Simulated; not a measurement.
# RbF (001) on SrMoO3(001): work function and capacitance, part 2 of 5

How does RbF (001) on SrMoO3(001) act as a gate dielectric or work-function layer?

Plane-wave DFT, PBE, built-in PAW.

So far, work function, upper face (eV): step 2 (the bare metal) 3.00.

## 3. Film on the metal, relaxed, 17 atoms, units 1

System of this step: 1 unit of RbF (001) on SrMoO3(001). The cell holds 17 atoms: 3 Sr, 9 O, 3 Mo, 1 Rb and 1 F. Its edges and angles: a = 3.995 Å, b = 3.995 Å, c = 30.090 Å, α = 90.0°, β = 90.0°, γ = 90.0°. Regions: metal, 15 atoms (3 Sr, 9 O and 3 Mo); film, 2 atoms (1 Rb and 1 F). Vacuum lies along c.

The structure is relaxed first, because levels and dipoles at a surface follow the positions of the outer atoms.

The input, input.yaml:

```yaml
crystal:
  lattice:
    - [3.99515331, 0.0, 0.0]
    - [0.0, 3.99515331, 0.0]
    - [0.0, 0.0, 30.0904785553]
  atoms:
    - { symbol: Sr, position: [0.0, 0.0, 0.299097935] }
    - { symbol: O, position: [0.5, 0.5, 0.299097935] }
    - { symbol: Mo, position: [0.5, 0.5, 0.3647331727] }
    - { symbol: O, position: [0.0, 0.5, 0.3647331727] }
    - { symbol: O, position: [0.5, 0.0, 0.3647331727] }
    - { symbol: Sr, position: [0.0, 0.0, 0.4303684103] }
    - { symbol: O, position: [0.5, 0.5, 0.4303684103] }
    - { symbol: Mo, position: [0.5, 0.5, 0.496003648] }
    - { symbol: O, position: [0.0, 0.5, 0.496003648] }
    - { symbol: O, position: [0.5, 0.0, 0.496003648] }
    - { symbol: Sr, position: [0.0, 0.0, 0.5616388856] }
    - { symbol: O, position: [0.5, 0.5, 0.5616388856] }
    - { symbol: Mo, position: [0.5, 0.5, 0.6272741233] }
    - { symbol: O, position: [0.0, 0.5, 0.6272741233] }
    - { symbol: O, position: [0.5, 0.0, 0.6272741233] }
    - { symbol: Rb, position: [0.0, 0.0, 0.700902065] }
    - { symbol: F, position: [0.5, 0.5, 0.700902065] }
kpoints:
  mp_grid: { grid: [8, 8, 1] }
hamiltonian:
  xc: pbe
scf:
  occupations: { method: fermi_dirac, width: 0.1 }
  convergence: { dr2_threshold: 1.0e-09 }
efield:
  axis: 3
  dipole_correction: true
  ramp_position: 0.97
  ramp_width: 0.06
relax:
  f_tol: 0.01
  max_steps: 90
  constraints: [{ sites: [0, 1, 2, 3, 4, 5, 6] }]
output:
  write_potential: true
  write_density: true
  volumetric_format: npy
```

Started as:

```sh
$ dft run input.yaml --threads 4 --pin off --max-ram 12288MiB --backend cpu --events-out ev --progress --plain --runs-dir out
```

Numbers of over 12 decimals in the logs are rounded to 6 here.

Log:

```text
[...]
Crystal: 17 atoms, lattice volume = 480.282 Å³
Basis set: ecut = 420 eV, 9413 PW (Γ), exchange–correlation on 54×54×432 points (8 copies of the dense FFT grid, shifted against one another)
Bands: 88, of which v1, the nominal top of the filled ones, is band 71 counted from 1 (70 counted from 0)
Symmetry: 8 space group operations
[...]
k-points: 15 of 64
[...]
SCF iter   1: F=—  HF=-34698.098819 eV  |F-HF|=—  |Δ(HF+E_count)|=         —  Δρ=7.94e-3  dr2=5.03e0  ethr=1.77e-3  p=0.092 e·Å  D=3.47e-2 V/Å  ΔV_dip=-1.04 eV  dr2_dipole=2.94e0  V_vac-E_F(+/−)=1.09/2.13 eV  ⟨swp⟩=13.7  Hψ=7741  notcnv=0  defer=3
[...]
SCF iter  13: F=-34698.028559 eV  HF=-34698.028559 eV  |F-HF|=2.23e-9  |Δ(HF+E_count)|=   1.40e-9  Δρ=1.36e-7  dr2=1.74e-10  ethr=1.00e-12  p=0.092 e·Å  D=3.45e-2 V/Å  ΔV_dip=-1.04 eV  dr2_dipole=4.80e-11  V_vac-E_F(+/−)=1.07/2.10 eV  ⟨swp⟩=7.3  Hψ=9204  notcnv=0
[...]
SCF 1 converged in 13 iterations: F = -34698.028559 eV  dr2 = 1.74e-10
[...]
relax step   1: F+E_penalty+E_count = -34698.02855868 eV  Δ(F+E_penalty+E_count) = +0.000e0 eV  max|allowed force component| = 3.676e-1 eV/Å  Δτ_max = 0.0000 Å  (13 SCF iters, accepted)
[...]
SCF iter  14: F=-34698.032165 eV  HF=-34698.032165 eV  |F-HF|=1.60e-10  |Δ(HF+E_count)|=   1.32e-9  Δρ=1.10e-7  dr2=7.50e-11  ethr=1.00e-12  p=0.065 e·Å  D=2.44e-2 V/Å  ΔV_dip=-0.73 eV  dr2_dipole=2.81e-12  V_vac-E_F(+/−)=1.36/2.10 eV  ⟨swp⟩=8.4  Hψ=7719  notcnv=0
[...]
SCF 2 converged in 14 iterations: F = -34698.032165 eV  dr2 = 7.50e-11
[...]
relax step   2: F+E_penalty+E_count = -34698.03216526 eV  Δ(F+E_penalty+E_count) = -3.607e-3 eV  max|allowed force component| = 4.529e-1 eV/Å  Δτ_max = 0.1946 Å  (14 SCF iters, accepted)
SCF iter   1: F=—  HF=-34698.052186 eV  |F-HF|=—  |Δ(HF+E_count)|=         —  Δρ=2.16e-3  dr2=1.34e-1  ethr=8.01e-4  p=0.065 e·Å  D=2.44e-2 V/Å  ΔV_dip=-0.73 eV  dr2_dipole=3.35e-2  V_vac-E_F(+/−)=1.35/2.09 eV  ⟨swp⟩=4.6  Hψ=2721  notcnv=0  defer=16
[...]
SCF iter  12: F=-34698.053813 eV  HF=-34698.053813 eV  |F-HF|=3.49e-10  |Δ(HF+E_count)|=  5.38e-10  Δρ=9.41e-8  dr2=2.80e-10  ethr=1.00e-12  p=0.077 e·Å  D=2.88e-2 V/Å  ΔV_dip=-0.87 eV  dr2_dipole=1.08e-10  V_vac-E_F(+/−)=1.23/2.10 eV  ⟨swp⟩=8.2  Hψ=7706  notcnv=0
[...]
SCF 3 converged in 12 iterations: F = -34698.053813 eV  dr2 = 2.80e-10
relax step   3: F+E_penalty+E_count = -34698.05381326 eV  Δ(F+E_penalty+E_count) = -2.165e-2 eV  max|allowed force component| = 6.865e-2 eV/Å  Δτ_max = 0.0895 Å  (12 SCF iters, accepted)
[...]
relax step   4: F+E_penalty+E_count = -34698.05418798 eV  Δ(F+E_penalty+E_count) = -3.747e-4 eV  max|allowed force component| = 2.627e-2 eV/Å  Δτ_max = 0.0082 Å  (10 SCF iters, accepted)
[...]
relax step   5: F+E_penalty+E_count = -34698.05425747 eV  Δ(F+E_penalty+E_count) = -6.949e-5 eV  max|allowed force component| = 1.502e-2 eV/Å  Δτ_max = 0.0044 Å  (9 SCF iters, accepted)
SCF iter   1: F=—  HF=-34698.051377 eV  |F-HF|=—  |Δ(HF+E_count)|=         —  Δρ=3.66e-5  dr2=2.11e-5  ethr=6.84e-8  p=0.075 e·Å  D=2.84e-2 V/Å  ΔV_dip=-0.85 eV  dr2_dipole=2.00e-6  V_vac-E_F(+/−)=1.25/2.10 eV  ⟨swp⟩=3.1  Hψ=2594  notcnv=0  defer=19
[...]
SCF iter   8: F=-34698.054263 eV  HF=-34698.054263 eV  |F-HF|=4.80e-10  |Δ(HF+E_count)|=  3.78e-10  Δρ=1.37e-7  dr2=1.83e-10  ethr=1.00e-12  p=0.076 e·Å  D=2.85e-2 V/Å  ΔV_dip=-0.86 eV  dr2_dipole=3.47e-13  V_vac-E_F(+/−)=1.24/2.10 eV  ⟨swp⟩=8.4  Hψ=7939  notcnv=0
[...]
SCF 6 converged in 8 iterations: F = -34698.054263 eV  dr2 = 1.83e-10
relax step   6: F+E_penalty+E_count = -34698.05426283 eV  Δ(F+E_penalty+E_count) = -5.360e-6 eV  max|allowed force component| = 3.461e-3 eV/Å  Δτ_max = 0.0007 Å  (8 SCF iters, accepted)
NSCF: frozen V_eff on 15 k-points
[...]
SCF converged after 8 iterations
Free energy (F): -34698.054263 eV
[...]
Internal energy: -34697.869868 eV  (E = F + TS)
E sigma→0 (E₀):  -34697.962066 eV
Entropy (-TS):   -0.184395 eV (-10.847 meV/atom)
Fermi energy:    5.245438 eV
Dipole field:    D = 0.028523 V/Å  (p = 0.075707 e·Å, saw-weighted, corrected)
Work function:   Φ+ = 1.2427 eV   Φ− = 2.1018 eV
[...]
--- Forces (eV/Å), atoms counted from 1 ---
  atom   1  Sr     0.00000000     0.00000000     0.79366010
  atom   2  O     -0.00000000     0.00000000    -1.03155276
  atom   3  Mo    -0.00000000    -0.00000000    -0.22733816
  atom   4  O     -0.00000000    -0.00000000    -0.06449769
  atom   5  O     -0.00000000     0.00000000    -0.06449769
  atom   6  Sr     0.00000000    -0.00000000     0.14500204
  atom   7  O      0.00000000     0.00000000     0.44855177
  atom   8  Mo    -0.00000000     0.00000000    -0.00095900
  atom   9  O     -0.00000000     0.00000000     0.00083593
  atom  10  O      0.00000000    -0.00000000     0.00083593
  atom  11  Sr     0.00000000     0.00000000     0.00100065
  atom  12  O      0.00000000     0.00000000     0.00033553
  atom  13  Mo     0.00000000     0.00000000     0.00346138
  atom  14  O      0.00000000     0.00000000    -0.00212459
  atom  15  O     -0.00000000    -0.00000000    -0.00212459
  atom  16  Rb    -0.00000000     0.00000000    -0.00027698
  atom  17  F     -0.00000000    -0.00000000    -0.00040696
  max |Σ_I F_I| component: 9.51e-5 eV/Å
--- Band table (eV; the first three rows and the last of 15) ---
  k-point 0: bands = [... 67 lower, 1.5602, 3.3663, 3.4818, 3.6973, 3.8051, 3.8051, 4.8130, 4.8130, ... 13 higher]
  k-point 1: bands = [... 67 lower, 1.6003, 3.7846, 3.8588, 3.9302, 4.1302, 4.1503, 4.8268, 4.9119, ... 13 higher]
  k-point 2: bands = [... 67 lower, 1.7107, 3.8597, 4.7414, 4.7682, 4.8940, 4.9121, 5.0396, 5.3342, ... 13 higher]
  k-point 14: bands = [... 67 lower, 2.2511, 6.0920, 6.0920, 6.4373, 6.4373, 6.7272, 6.8176, 6.8176, ... 13 higher]
--- Relaxed structure (6 steps of the walk, 6 accepted, 0 SCFs on fresh bases) ---
  F+E_penalty+E_count = -34698.05426283 eV   max|allowed force component| = 3.461e-3 eV/Å
  atoms:
    - { symbol: Sr, position: [0.0, 0.0, 0.299097935] }
    - { symbol: O, position: [0.5, 0.5, 0.299097935] }
    - { symbol: Mo, position: [0.5, 0.5, 0.364733] }
    - { symbol: O, position: [0.0, 0.5, 0.364733] }
    - { symbol: O, position: [0.5, 0.0, 0.364733] }
    - { symbol: Sr, position: [0.0, 0.0, 0.430368] }
    - { symbol: O, position: [0.5, 0.5, 0.430368] }
    - { symbol: Mo, position: [0.5, 0.5, 0.495904] }
    - { symbol: O, position: [-3.102638362050026e-19, 0.5, 0.495792] }
    - { symbol: O, position: [0.5, 0, 0.495792] }
    - { symbol: Sr, position: [5.021178530036748e-18, 0, 0.565070] }
    - { symbol: O, position: [0.5, 0.5, 0.561864] }
    - { symbol: Mo, position: [0.5, 0.5, 0.627406] }
    - { symbol: O, position: [9.522070871058716e-19, 0.5, 0.627925] }
    - { symbol: O, position: [0.5, 0.0, 0.627925] }
    - { symbol: Rb, position: [2.6165425981409275e-18, 0, 0.702690] }
    - { symbol: F, position: [0.5, 0.5, 0.700038] }
```

The job ended after 2.3 min (4 threads of Arm Neoverse V1, shared host; peak memory 1.4 GiB; 8.9 min of CPU time).

Step by step:

```
step  energy less that of the first step (eV)  largest force component (eV/Å)
   1                                   0.0000                          0.3676
   2                                  -0.0036                          0.4529
   3                                  -0.0253                          0.0687
   4                                  -0.0256                          0.0263
   5                                  -0.0257                          0.0150
   6                                  -0.0257                          0.0035
```

Forces are held to the 8 operations that the run works with; a distortion that breaks them can't arise in this run.

The atoms that moved most (Å):

```
atom     dx     dy      dz  length
Sr11  0.000  0.000   0.103   0.103
Rb16  0.000  0.000   0.054   0.054
 F17  0.000  0.000  -0.026   0.026
 O15  0.000  0.000   0.020   0.020
 O14  0.000  0.000   0.020   0.020
 O12  0.000  0.000   0.007   0.007
  O9  0.000  0.000  -0.006   0.006
 O10  0.000  0.000  -0.006   0.006
```

Final coordinates:

```cif
data_structure
_symmetry_space_group_name_H-M 'P 1'
_symmetry_Int_Tables_number 1
_cell_length_a 3.9952
_cell_length_b 3.9952
_cell_length_c 30.0905
_cell_angle_alpha 90.000
_cell_angle_beta 90.000
_cell_angle_gamma 90.000
_cell_volume 480.28
loop_
_atom_site_label
_atom_site_type_symbol
_atom_site_fract_x
_atom_site_fract_y
_atom_site_fract_z
_atom_site_occupancy
Sr1 Sr 0.00000 0.00000 0.29910 1
O2 O 0.50000 0.50000 0.29910 1
Mo3 Mo 0.50000 0.50000 0.36473 1
O4 O 0.00000 0.50000 0.36473 1
O5 O 0.50000 0.00000 0.36473 1
Sr6 Sr 0.00000 0.00000 0.43037 1
O7 O 0.50000 0.50000 0.43037 1
Mo8 Mo 0.50000 0.50000 0.49590 1
O9 O 0.00000 0.50000 0.49579 1
O10 O 0.50000 0.00000 0.49579 1
Sr11 Sr 0.00000 0.00000 0.56507 1
O12 O 0.50000 0.50000 0.56186 1
Mo13 Mo 0.50000 0.50000 0.62741 1
O14 O 0.00000 0.50000 0.62792 1
O15 O 0.50000 0.00000 0.62792 1
Rb16 Rb 0.00000 0.00000 0.70269 1
F17 F 0.50000 0.50000 0.70004 1
```

This step gave:

- energy at zero smearing: -34697.9621 eV
- work function, upper face: 1.243 eV
- work function, lower face: 2.102 eV
- dipole along the normal: 0.07571 e·Å
- step between the vacuum levels: -0.8592 eV

Running mean over 3.95 and then 2.825 Å of the planar mean; the ramp of the sawtooth is left out. The electron's electrostatic potential energy less the Fermi level by z:

```
z (Å)  electron's electrostatic potential energy less the Fermi level (eV)
    4                                                                 2.01
    5                                                                 1.80
    6                                                                0.772
    7                                                                -1.33
    8                                                                -4.19
    9                                                                -7.01
   10                                                                -8.94
   11                                                                -9.80
   12                                                                -9.86
   13                                                                -9.82
   14                                                                -9.67
   15                                                                -9.59
   16                                                                -9.57
   17                                                                -9.58
   18                                                                -9.16
   19                                                                -8.71
   20                                                                -7.46
   21                                                                -5.76
   22                                                                -3.54
   23                                                                -1.44
   24                                                                0.172
   25                                                                 1.06
   26                                                                 1.18
```

The relaxation took 6 steps and lowered the energy by 0.026 eV; the largest force on the free atoms ends at 0.0035 eV/Å.

The work function is now 1.24 eV, -1.76 eV from the bare metal.

## 4. Single point, 17 atoms, units 1, field 0.1 V/Å

A sawtooth potential applies the field, turning back in the middle of the vacuum. With the dipole correction the typed value is the field outside the slab. The induced dipole is small, so the SCF threshold is tight.

The input, input.yaml:

```yaml
crystal:
  lattice:
    - [3.99515331, 0.0, 0.0]
    - [0.0, 3.99515331, 0.0]
    - [0.0, 0.0, 30.0904785553]
  atoms:
    - { symbol: Sr, position: [0.0, 0.0, 0.299097935] }
    - { symbol: O, position: [0.5, 0.5, 0.299097935] }
    - { symbol: Mo, position: [0.5, 0.5, 0.3647331727] }
    - { symbol: O, position: [0.0, 0.5, 0.3647331727] }
    - { symbol: O, position: [0.5, 0.0, 0.3647331727] }
    - { symbol: Sr, position: [0.0, 0.0, 0.4303684103] }
    - { symbol: O, position: [0.5, 0.5, 0.4303684103] }
    - { symbol: Mo, position: [0.5, 0.5, 0.4959042776] }
    - { symbol: O, position: [0.0, 0.5, 0.4957916229] }
    - { symbol: O, position: [0.5, 0.0, 0.4957916229] }
    - { symbol: Sr, position: [0.0, 0.0, 0.5650702097] }
    - { symbol: O, position: [0.5, 0.5, 0.5618643905] }
    - { symbol: Mo, position: [0.5, 0.5, 0.6274061485] }
    - { symbol: O, position: [0.0, 0.5, 0.6279248333] }
    - { symbol: O, position: [0.5, 0.0, 0.6279248333] }
    - { symbol: Rb, position: [0.0, 0.0, 0.7026901324] }
    - { symbol: F, position: [0.5, 0.5, 0.7000376424] }
kpoints:
  mp_grid: { grid: [8, 8, 1] }
hamiltonian:
  xc: pbe
scf:
  occupations: { method: fermi_dirac, width: 0.1 }
  convergence: { dr2_threshold: 1.0e-10 }
efield:
  axis: 3
  dipole_correction: true
  ramp_position: 0.97
  ramp_width: 0.06
  amplitude: 0.1
output:
  write_potential: true
  write_density: true
  volumetric_format: npy
```

Log:

```text
[...]
Crystal: 17 atoms, lattice volume = 480.282 Å³
Basis set: ecut = 420 eV, 9413 PW (Γ)
Bands: 88, of which v1, the nominal top of the filled ones, is band 71 counted from 1 (70 counted from 0)
Symmetry: 8 space group operations
[...]
k-points: 15 of 64
[...]
SCF iter   1: F=—  HF=-34720.988339 eV  |F-HF|=—  |Δ(HF+E_count)|=         —  Δρ=1.22e-1  dr2=8.38e1  ethr=3.10e-3  p=0.138 e·Å  D=5.21e-2 V/Å  ΔV_dip=-1.57 eV  dr2_dipole=1.71e-2  V_vac-E_F(+/−)=5.82/4.63 eV  ⟨swp⟩=12.5  Hψ=7711  notcnv=0
[...]
SCF iter  23: F=-34698.069851 eV  HF=-34698.069851 eV  |F-HF|=8.00e-11  |Δ(HF+E_count)|=  1.09e-10  Δρ=3.07e-8  dr2=4.13e-11  ethr=1.00e-12  p=0.263 e·Å  D=9.91e-2 V/Å  ΔV_dip=-2.98 eV  dr2_dipole=3.19e-11  V_vac-E_F(+/−)=1.51/1.74 eV  ⟨swp⟩=19.5  Hψ=5986  notcnv=0
[...]
SCF 1 converged in 23 iterations: F = -34698.069851 eV  dr2 = 4.13e-11
[...]
SCF converged after 23 iterations
Free energy (F): -34698.069851 eV
[...]
Internal energy: -34697.887731 eV  (E = F + TS)
E sigma→0 (E₀):  -34697.978791 eV
Entropy (-TS):   -0.182120 eV (-10.713 meV/atom)
Fermi energy:    5.250671 eV
Dipole field:    D = 0.099130 V/Å  (p = 0.263111 e·Å, saw-weighted, corrected)
Work function:   not extracted (applied field tilts the vacuum); planar V_es + V_field profile in the machine report
[...]
--- Band table (eV; the first three rows and the last of 15) ---
  k-point 0: bands = [... 67 lower, 1.5639, 3.3718, 3.4873, 3.7024, 3.8107, 3.8107, 4.8192, 4.8192, ... 13 higher]
  k-point 1: bands = [... 67 lower, 1.6143, 3.7901, 3.8646, 3.9358, 4.1358, 4.1551, 4.8329, 4.9174, ... 13 higher]
  k-point 2: bands = [... 67 lower, 1.7250, 3.8653, 4.7471, 4.7740, 4.8998, 4.9180, 5.0442, 5.3389, ... 13 higher]
  k-point 14: bands = [... 67 lower, 2.2530, 6.0977, 6.0977, 6.4430, 6.4430, 6.7334, 6.8238, 6.8238, ... 13 higher]
```

The job ended after 64 s (4 threads; peak memory 1.6 GiB; 4.2 min of CPU time).

The column dr2 measures how far the density is from self-consistency, as an energy; F and HF (Harris–Foulkes) agree once it is small.

This step gave:

| Property | Result |
| --- | --- |
| energy at zero smearing | -34697.9788 eV |
| dipole along the normal | 0.2631 e·Å |

The dipole is 0.263 e·Å.

## 5. Single point, 17 atoms, units 1, field -0.1 V/Å

input.yaml, as its differences from that of step 4:

```diff
@@ -35,3 +35,3 @@
   ramp_width: 0.06
-  amplitude: 0.1
+  amplitude: -0.1
 output:
```

Log:

```text
[...]
Crystal: 17 atoms, lattice volume = 480.282 Å³
Basis set: ecut = 420 eV, 9413 PW (Γ)
Bands: 88, of which v1, the nominal top of the filled ones, is band 71 counted from 1 (70 counted from 0)
Symmetry: 8 space group operations
[...]
k-points: 15 of 64
[...]
SCF iter   1: F=—  HF=-34721.003430 eV  |F-HF|=—  |Δ(HF+E_count)|=         —  Δρ=1.22e-1  dr2=8.38e1  ethr=3.10e-3  p=-0.138 e·Å  D=-5.21e-2 V/Å  ΔV_dip=1.57 eV  dr2_dipole=5.48e-2  V_vac-E_F(+/−)=4.64/5.84 eV  ⟨swp⟩=12.5  Hψ=7705  notcnv=0
[...]
SCF iter  40: F=-34698.055314 eV  HF=-34698.055314 eV  |F-HF|=2.26e-10  |Δ(HF+E_count)|=  2.62e-10  Δρ=6.27e-8  dr2=5.50e-11  ethr=1.00e-12  p=-0.124 e·Å  D=-4.67e-2 V/Å  ΔV_dip=1.40 eV  dr2_dipole=5.98e-12  V_vac-E_F(+/−)=1.07/2.44 eV  ⟨swp⟩=16.9  Hψ=6579  notcnv=0
[...]
SCF 1 converged in 40 iterations: F = -34698.055314 eV  dr2 = 5.50e-11
[...]
SCF converged after 40 iterations
Free energy (F): -34698.055314 eV
[...]
Internal energy: -34697.869324 eV  (E = F + TS)
E sigma→0 (E₀):  -34697.962319 eV
Entropy (-TS):   -0.185990 eV (-10.941 meV/atom)
Fermi energy:    5.205145 eV
Dipole field:    D = -0.046683 V/Å  (p = -0.123905 e·Å, saw-weighted, corrected)
Work function:   not extracted (applied field tilts the vacuum); planar V_es + V_field profile in the machine report
[...]
--- Band table (eV; the first three rows and the last of 15) ---
  k-point 0: bands = [... 67 lower, 1.5220, 3.3258, 3.4412, 3.6576, 3.7646, 3.7646, 4.7717, 4.7717, ... 13 higher]
  k-point 1: bands = [... 67 lower, 1.5492, 3.7441, 3.8180, 3.8896, 4.0898, 4.1109, 4.7856, 4.8714, ... 13 higher]
  k-point 2: bands = [... 67 lower, 1.6592, 3.8193, 4.7006, 4.7275, 4.8532, 4.8711, 5.0003, 5.2947, ... 13 higher]
  k-point 14: bands = [... 67 lower, 2.2149, 6.0513, 6.0513, 6.3966, 6.3966, 6.6860, 6.7764, 6.7764, ... 13 higher]
```

It took 88 s on 4 threads; peak memory 1.6 GiB.

Numbers from this step:

```
energy at zero smearing : -34697.9623 eV
dipole along the normal : -0.1239 e·Å
```

The dipole is -0.124 e·Å.

[end of part 2 of 5]

[Logs are printed without paths, hosts, clocks, repeated set-up lines and the standing remarks that a program may print on its own settings, such as how far it seeks lower states.]

[Hosts, paths, dates, database ids (printed as entryN), source tags and the programs' standing remarks are cut or masked in the printed files.]

[Maps of the electrostatic potential energy from the program leave out the sawtooth potential of an applied field or a dipole correction, so their vacuum need not be flat; planar profiles and work functions include it.]
